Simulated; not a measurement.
# Thickness series of a NbN/SiC/Mo junction, part 3 of 7

Aim: the conductance of NbN/SiC/Mo junctions as the barrier thickens. The lower electrode is NbN rock salt(001), the upper one Mo bcc(001); the barrier is SiC zinc blende(001) (Si and Si faces). In the first transport cell, after relaxation, the nearest pair of electrode and barrier is Nb–Si at 2.75 Å, at a slant, at the lower face and Mo–Si at 2.65 Å, at a slant, at the upper one. All share a net of side 3.111 Å, which strains the lower electrode by -0.5 %, the upper one by -1.2 % and the barrier by +0.4 %, against typed lattice constants near PBE's. The first steps treat the bulk electrodes alone.

PBE DFT, plane waves, PAW files (the session's first sound run).

So far. Step 4 (Relaxation): The largest force component on a free atom ends at 0.028 eV/Å. At one or more of this run's solves the program warned of density in the dipole ramp over its bound, where dipole, forces and levels can be off.

## (5) Transmission over a wide range of energy

This step: PBE DFT, plane waves, PAW files; ballistic transmission by layer matching between semi-infinite leads.

System of this step: NbN/SiC/Mo. The cell holds 44 atoms: 12 N, 12 Nb, 5 Si, 4 C and 11 Mo. Cell: a = 3.111 Å, b = 3.111 Å, c = 66.954 Å, α = 90.0°, β = 90.0°, γ = 90.0°. Regions: left electrode, 24 atoms (12 N and 12 Nb); barrier, 9 atoms (5 Si and 4 C); right electrode, 11 atoms (11 Mo). Vacuum lies along c.

The relaxed core is set between ideal electrode layers (this cell holds 9 atomic planes between the electrodes; where that differs from the relaxed slab, whole periods were copied in or cut out without a new relaxation), which the solver continues as semi-infinite leads. A wide energy window on a coarse mesh (12×12) shows where the Fermi level lies against the barrier's bands; the projected density of states shows how far the metals' states reach in.

Input file input.yaml:

```yaml
crystal:
  lattice:
    - [3.111, 0.0, 0.0]
    - [0.0, 3.111, 0.0]
    - [0.0, 0.0, 66.9540478883]
  atoms:
    - { symbol: "N", position: [0.5, 0.5, 0.1045493173] }
    - { symbol: Nb, position: [0.0, 0.0, 0.1045493173] }
    - { symbol: "N", position: [0.0, 0.0, 0.1376557482] }
    - { symbol: Nb, position: [0.5, 0.5, 0.1376557482] }
    - { symbol: "N", position: [0.5, 0.5, 0.170762179] }
    - { symbol: Nb, position: [0.0, 0.0, 0.170762179] }
    - { symbol: "N", position: [0.0, 0.0, 0.2038686099] }
    - { symbol: Nb, position: [0.5, 0.5, 0.2038686099] }
    - { symbol: "N", position: [0.5, 0.5, 0.2369750408] }
    - { symbol: Nb, position: [0.0, 0.0, 0.2369750408] }
    - { symbol: "N", position: [0.0, 0.0, 0.2700814716] }
    - { symbol: Nb, position: [0.5, 0.5, 0.2700814716] }
    - { symbol: "N", position: [0.5, 0.5, 0.3031879025] }
    - { symbol: Nb, position: [0.0, 0.0, 0.3031879025] }
    - { symbol: "N", position: [0.0, 0.0, 0.3362943333] }
    - { symbol: Nb, position: [0.5, 0.5, 0.3362943333] }
    - { symbol: "N", position: [0.5, 0.5, 0.3694007642] }
    - { symbol: Nb, position: [0.0, 0.0, 0.3694007642] }
    - { symbol: "N", position: [0.0, 0.0, 0.402507195] }
    - { symbol: Nb, position: [0.5, 0.5, 0.402507195] }
    - { symbol: "N", position: [0.5, 0.5, 0.4356136259] }
    - { symbol: Nb, position: [0.0, 0.0, 0.4356136259] }
    - { symbol: "N", position: [0.0, 0.0, 0.4678511932] }
    - { symbol: Nb, position: [0.5, 0.5, 0.4705337065] }
    - { symbol: Si, position: [0.5, 0.0, 0.5043326737] }
    - { symbol: C, position: [0.0, 0.0, 0.5206654066] }
    - { symbol: Si, position: [0.0, 0.5, 0.5368742417] }
    - { symbol: C, position: [0.5, 0.5, 0.5532033519] }
    - { symbol: Si, position: [0.5, 0.0, 0.5694781655] }
    - { symbol: C, position: [0.0, 0.0, 0.5858038899] }
    - { symbol: Si, position: [0.0, 0.5, 0.6020122962] }
    - { symbol: C, position: [0.5, 0.5, 0.6183518689] }
    - { symbol: Si, position: [0.5, 0.0, 0.6359312514] }
    - { symbol: Mo, position: [0.0, 0.5, 0.6580654328] }
    - { symbol: Mo, position: [0.5, 0.0, 0.6806736782] }
    - { symbol: Mo, position: [0.0, 0.5, 0.7045377898] }
    - { symbol: Mo, position: [0.5, 0.0, 0.7284019014] }
    - { symbol: Mo, position: [0.0, 0.5, 0.752266013] }
    - { symbol: Mo, position: [0.5, 0.0, 0.7761301246] }
    - { symbol: Mo, position: [0.0, 0.5, 0.7999942362] }
    - { symbol: Mo, position: [0.5, 0.0, 0.8238583478] }
    - { symbol: Mo, position: [0.0, 0.5, 0.8477224594] }
    - { symbol: Mo, position: [0.5, 0.0, 0.871586571] }
    - { symbol: Mo, position: [0.0, 0.5, 0.8954506827] }
kpoints:
  mp_grid: { grid: [10, 10, 1] }
scf:
  occupations: { method: fermi_dirac, width: 0.1 }
  max_iter: 150
hamiltonian:
  xc: pbe
output:
  transmission:
    kmesh: [12, 12]
    e_range: [-2, 3]
    de: 0.1
    leads: [[10, 12], [38, 39]]
  dos: { projected: true, e_range: [-6, 5], de: 0.05 }
  write_potential: true
  write_density: true
  volumetric_format: npy
  elf: true
```

Launch:

```
$ dft run input.yaml --threads 4 --pin off --max-ram 12288MiB --backend cpu --events-out ev --progress --plain --runs-dir out
```

Numbers of over 12 decimals in the logs are rounded to 6 here.

The program printed:

```text
[...]
Crystal: 44 atoms, lattice volume = 648.003 Å³
Basis set: ecut = 420 eV, 12775 PW (Γ)
Bands: 247, of which v1, the nominal top of the filled ones, is band 203 counted from 1 (202 counted from 0)
Symmetry: 4 space group operations
[...]
k-points: 36 of 100
[...]
SCF iter   1: F=—  HF=-117954.896422 eV  |F-HF|=—  |Δ(HF+E_count)|=         —  Δρ=1.01e-2  dr2=4.19e1  ethr=1.77e-3  ⟨swp⟩=8.4  Hψ=40155  notcnv=0
[...]
SCF iter  10: F=-117954.624104 eV  HF=-117954.624104 eV  |F-HF|=4.87e-8  |Δ(HF+E_count)|=   4.58e-8  Δρ=1.41e-6  dr2=7.96e-8  ethr=2.46e-11  ⟨swp⟩=8.2  Hψ=26172  notcnv=0
SCF 1 converged in 10 iterations: F = -117954.624104 eV  dr2 = 7.96e-8
[...]
transmission: 368 of 3675 steps passed
transmission: 735 of 3675 steps passed
[...]
transmission: 3675 of 3675 steps passed
WARN: The output density's exchange-correlation potential varies sharply where the density is thin. Do not read a vacuum level from v_tot or v_xc, or from such a field of the output density. On a cell that repeats whose density bears no net charge and no dipole along the vacuum's axis use v_es (v_loc + v_h of the components); under efield.dipole_correction with no amplitude use v_es + v_field, which holds any externa [...]
SCF converged after 10 iterations
Free energy (F): -117954.624104 eV
[...]
Internal energy: -117953.917318 eV  (E = F + TS)
E sigma→0 (E₀):  -117954.270711 eV
Entropy (-TS):   -0.706786 eV (-16.063 meV/atom)
Fermi energy:    14.585344 eV
[...]
--- Band table (eV; the first three rows and the last of 36) ---
  k-point 0: bands = [... 199 lower, 13.5059, 13.6596, 13.6856, 13.8187, 13.8408, 13.9129, 13.9177, 13.9953, ... 40 higher]
  k-point 1: bands = [... 199 lower, 13.4362, 13.5177, 13.7940, 13.8137, 13.8531, 13.8826, 13.9131, 14.2315, ... 40 higher]
  k-point 2: bands = [... 199 lower, 13.6238, 13.7088, 13.7708, 13.8069, 13.8822, 13.9170, 14.0061, 14.2106, ... 40 higher]
  k-point 35: bands = [... 199 lower, 14.5107, 14.7717, 15.1119, 15.1726, 15.2330, 15.4777, 15.6258, 15.8097, ... 40 higher]
--- Transmission ---
  basis      : 89 plane waves across, 75 finite elements along
  points     : 49, standing for a mesh of 12 x 12
  energies   : 51 from -2.000000 to 3.000000 eV about the Fermi level, 0.100000 eV apart; the leads are filled to 0.000000 eV, and channels, transmission and decay are at 0.000000 eV
  crystal 0  : N1Nb1, at the sites [10, 12], period 2.2166 Å, over 24.38 Å; its Hamiltonian steps by up to 5.5 meV
    offset         : up to 0.0000 Å between an atom of the period and one for which it stands
    channels       : 1.930556e0 a spin
    conductance    : none, the energies end too early or step too widely for 300 K: set another output.transmission.e_range or a lower de, or, where they end at an eighth of basis.ecutwfc, a higher one
    slowest decay  : 0.0217 /Å at (0.5000, 0.3333)
  crystal 1  : Mo1, at the sites [38, 39], period 1.5978 Å, over 15.98 Å; its Hamiltonian steps by up to 24.7 meV
[...]
channels       : 1.458333e0 a spin
[...]
slowest decay  : 0.0302 /Å at (0.2500, 0.1667)
  junction   : crystal 0 to crystal 1, 18.49 to 51.86 Å
    transmission   : 2.492850e-3 a spin
[...]
```

Run time: 13 min. Hardware: 4 threads of Arm Neoverse V1, shared host; peak memory 7.5 GiB; 50 min of CPU time.

Numbers from this step:

```
free energy                                         : -117954.6241 eV
Fermi energy                                        : 14.59 eV
level to which the leads are filled                 : 0 eV from the Fermi level
transmission at the Fermi level (a spin, zone mean) : 0.002493
channels of the lower lead                          : 1.931
channels of the upper lead                          : 1.458
potential step in the lower lead                    : 5.5 meV
potential step in the upper lead                    : 24.7 meV
```

One spin. Table of transmission, zone mean by energy, zero at the Fermi level:

energy (eV), transmission, zone mean and a bar:
```
    -2.00      0.055 ########
    -1.90      0.076 ###########
    -1.80      0.055 ########
    -1.70      0.086 #############
    -1.50      0.040 ######
    -1.30      0.027 ####
    -1.10      0.007 #
    -1.00      0.005 
    -0.80      0.003 
    -0.60      0.005 
    -0.40      0.004 
    -0.30      0.003 
    -0.10      0.003 
     0.00      0.002 
     0.10      0.003 
     0.20      0.004 
     0.40      0.005 
     0.60      0.006 #
     0.80      0.016 ##
     0.90      0.002 
     1.10      0.006 #
     1.30      0.005 
     1.40      0.015 ##
     1.60      0.055 ########
     1.80      0.057 ########
     2.00      0.027 ####
     2.10      0.018 ##
     2.30      0.009 #
     2.50      0.085 #############
     2.70      0.130 ####################
     2.80      0.162 #########################
     3.00      0.196 ##############################
```

One spin. Open channels, zone mean against energy, zero at the Fermi level:

| energy (eV) | lower lead | upper lead |
| --- | --- | --- |
| -2.00 | 0.986 | 2.19 |
| -1.80 | 1.06 | 2.74 |
| -1.70 | 1.06 | 3.02 |
| -1.50 | 1.31 | 2.77 |
| -1.30 | 1.44 | 2.15 |
| -1.10 | 1.36 | 1.93 |
| -1.00 | 1.33 | 1.93 |
| -0.80 | 1.56 | 1.65 |
| -0.60 | 1.64 | 1.54 |
| -0.40 | 1.81 | 1.57 |
| -0.30 | 1.86 | 1.68 |
| -0.10 | 1.67 | 1.54 |
| 0.00 | 1.93 | 1.46 |
| 0.10 | 1.96 | 1.49 |
| 0.20 | 2.01 | 1.71 |
| 0.40 | 2.21 | 2.15 |
| 0.60 | 2.12 | 2.51 |
| 0.80 | 2.43 | 2.32 |
| 0.90 | 2.68 | 2.38 |
| 1.10 | 2.43 | 2.62 |
| 1.30 | 2.85 | 2.46 |
| 1.40 | 2.49 | 2.57 |
| 1.60 | 2.91 | 2.15 |
| 1.80 | 2.52 | 2.01 |
| 2.00 | 2.24 | 1.93 |
| 2.10 | 1.80 | 2.43 |
| 2.30 | 1.83 | 2.26 |
| 2.50 | 1.77 | 2.71 |
| 2.70 | 1.41 | 2.22 |
| 2.80 | 1.41 | 2.08 |
| 3.00 | 1.49 | 2.31 |

Transmission over k1 and k2. At 0.0000 eV from the Fermi level.

Ten even steps from '_' (0.00 × 1e-2) to '@' (3.53 × 1e-2):
```
@@##__________________##
__________..__..________
________________________
__________..__..________
__________..::..________
__________::--::________
__________..::..________
__________..__..________
________________________
__________..__..________
@@##__________________##
__==__________________==
```
Columns: k1 (b1) from -0.5 to 0.417; rows upwards: k2 (b2) from -0.5 to 0.417.

Open channels of the lower lead over k1 and k2. At 0.0000 eV from the Fermi level.

Ten even steps from '0' (0.00) to '9' (4.00):
```
555552225555
055555755555
555707570755
555095559055
525757575752
027555955572
525757575752
555095559055
555707570755
055555755555
555552225555
550555055505
```
Columns: k1 (b1) from -0.5 to 0.417; rows upwards: k2 (b2) from -0.5 to 0.417.

Open channels of the upper lead over k1 and k2. At 0.0000 eV from the Fermi level.

Ten even steps from '_' (0.00) to '@' (4.00):
```
++++______##@@##______++
__________++##++________
__________++++++________
++______++++++++++______
@@##++++++@@@@@@++++++##
@@@@##++++@@@@@@++++##@@
@@##++++++@@@@@@++++++##
++______++++++++++______
__________++++++________
__________++##++________
++++______##@@##______++
++++____++@@@@@@++____++
```
Columns: k1 (b1) from -0.5 to 0.417; rows upwards: k2 (b2) from -0.5 to 0.417.

Projected DOS an atom over height of the atomic layer and energy from the Fermi level. Layers: NbN NbN NbN NbN NbN NbN NbN NbN NbN NbN NbN NbN Si C Si C Si C Si C Si Mo Mo Mo Mo Mo Mo Mo Mo Mo Mo Mo; projections on atoms miss part of the total, and the computed bands can run out at the top of the range; a column is the mean of 2 neighbouring layers, the last of those left over.

Ten even steps from '_' (0.02 states/eV) to '@' (1.80 states/eV), each cell a mean:
```
++==========________--####**%%@@
----------==________--**++**++++
--::::::::--________--======--==
--::::::::::________::--::--::**
--::::::::::________----::::--##
::::::::::::________--::::::--@@
::::::::::::________--::------++
..............______----======**
..............______--**##%%%%**
............::....__==##@@%%####
____....__..--::....--****++++##
__..........--::::..--**++****##
____________::::::..==%%%%@@%%%%
____________::::::::==@@@@%%####
__________..------::--**++++**##
__________..::::::::--********==
..______..::::::--::--**####%%==
--........::::::::::--########--
==........--..::::::--++==++++..
++::::::::==........::------::__
++--======**::::::::......______
**##########....::....__________
```
Columns: height of the atomic layer (Å) from 8.11 to 59.2 (not evenly spaced); rows upwards: energy from the Fermi level (eV) from -6 to 1.25.

Valence density in the ca plane at fractional y = 0.000, with atoms of Nb and N and Si and C and Mo within 0.2 Å of it. It is the smooth field of the valence electrons, not physical close to the nuclei.

Ten even steps from '0' (0.1 e/Å³) to '9' (5.0 e/Å³), each cell a mean:
```
25641038983124641000002332100000002332000000
01210013531001210000001211000000011211000000
00000000000000000000001100000000001100000000
00000000000000000000000000000000000000000000
00000000000000000000000000000000000000000000
01100001210000100000001110000000001110000000
13421026862013420000001221000000001221000000
26751149994125751000002332100000002332100000
```
Columns run along c (16.0 Å, from fractional 0.39 to 0.63 of the cell), rows up along a (3.1 Å). Atoms in or near the plane, at fractional coordinates: N at (0.40, 0.00), Nb at (0.44, 0.00), N at (0.47, 0.00), Si at (0.50, 0.50), C at (0.52, 0.00), Si at (0.57, 0.50), C at (0.59, 0.00).

Electrostatic potential energy in the ca plane at fractional y = 0.000, with atoms of Nb and N and Si and C and Mo within 0.2 Å of it. With pseudopotentials it is smooth inside the atoms' cores, unlike the true potential.

Ten even steps from '0' (-59 eV) to '9' (17 eV), each cell a mean:
```
48999999983148999999999999999999999999999999
89999988788789999998789999976689999876689999
99999974347999999974347999731148999631158999
99999851026999999962015899610027998500037998
99999962137999999973126899620037998510048998
99999986568999999986568999853468999853479999
79999999886479999999899999988899999988899999
38999999972038999999999999999999999999999999
```
Columns run along c (16.0 Å, from fractional 0.53 to 0.77 of the cell; values clipped at the 3rd and 97th percentile), rows up along a (3.1 Å). Atoms in or near the plane, at fractional coordinates: Si at (0.57, 0.50), C at (0.59, 0.00), Si at (0.64, 0.50), Mo at (0.68, 0.50), Mo at (0.73, 0.50).

ELF in the ca plane at fractional y = 0.000, with atoms of Nb and N and Si and C and Mo within 0.2 Å of it. It is the smooth field of the valence electrons, not physical close to the nuclei.

Ten even steps from '0' (0.00) to '9' (0.79), each cell a mean:
```
00000000000111102886872885893596882696794497
00000000000011111489842699972379852589983269
00000000000011111222212345532122222345542122
00000000000001122222222222222222222222222222
00000000000001122221112233322111112233322211
00000000000011111255522478852246532478863245
00000000000111102699962799983499972699994389
00000000000111002873773872693583683782494484
```
Columns run along c (16.0 Å, from fractional 0.00 to 0.24 of the cell), rows up along a (3.1 Å). Atoms in or near the plane, at fractional coordinates: Nb at (0.10, 0.00), N at (0.14, 0.00), Nb at (0.17, 0.00), N at (0.20, 0.00), Nb at (0.24, 0.00).

At the Fermi level the transmission is 0.0025, as a zone mean for one spin on this coarse mesh. At the Fermi level the layers of this cell's barrier hold from 0.012 to 0.17 states an eV and atom. In the worse lead the potential repeats within 24.7 meV, which the program lets pass.

[end of part 3 of 7]

[Logs are printed without paths, hosts, clocks, repeated set-up lines and the standing remarks that a program may print on its own settings, such as how far it seeks lower states.]

[Hosts, paths, dates, database ids (printed as entryN), source tags and the programs' standing remarks are cut or masked in the printed files.]
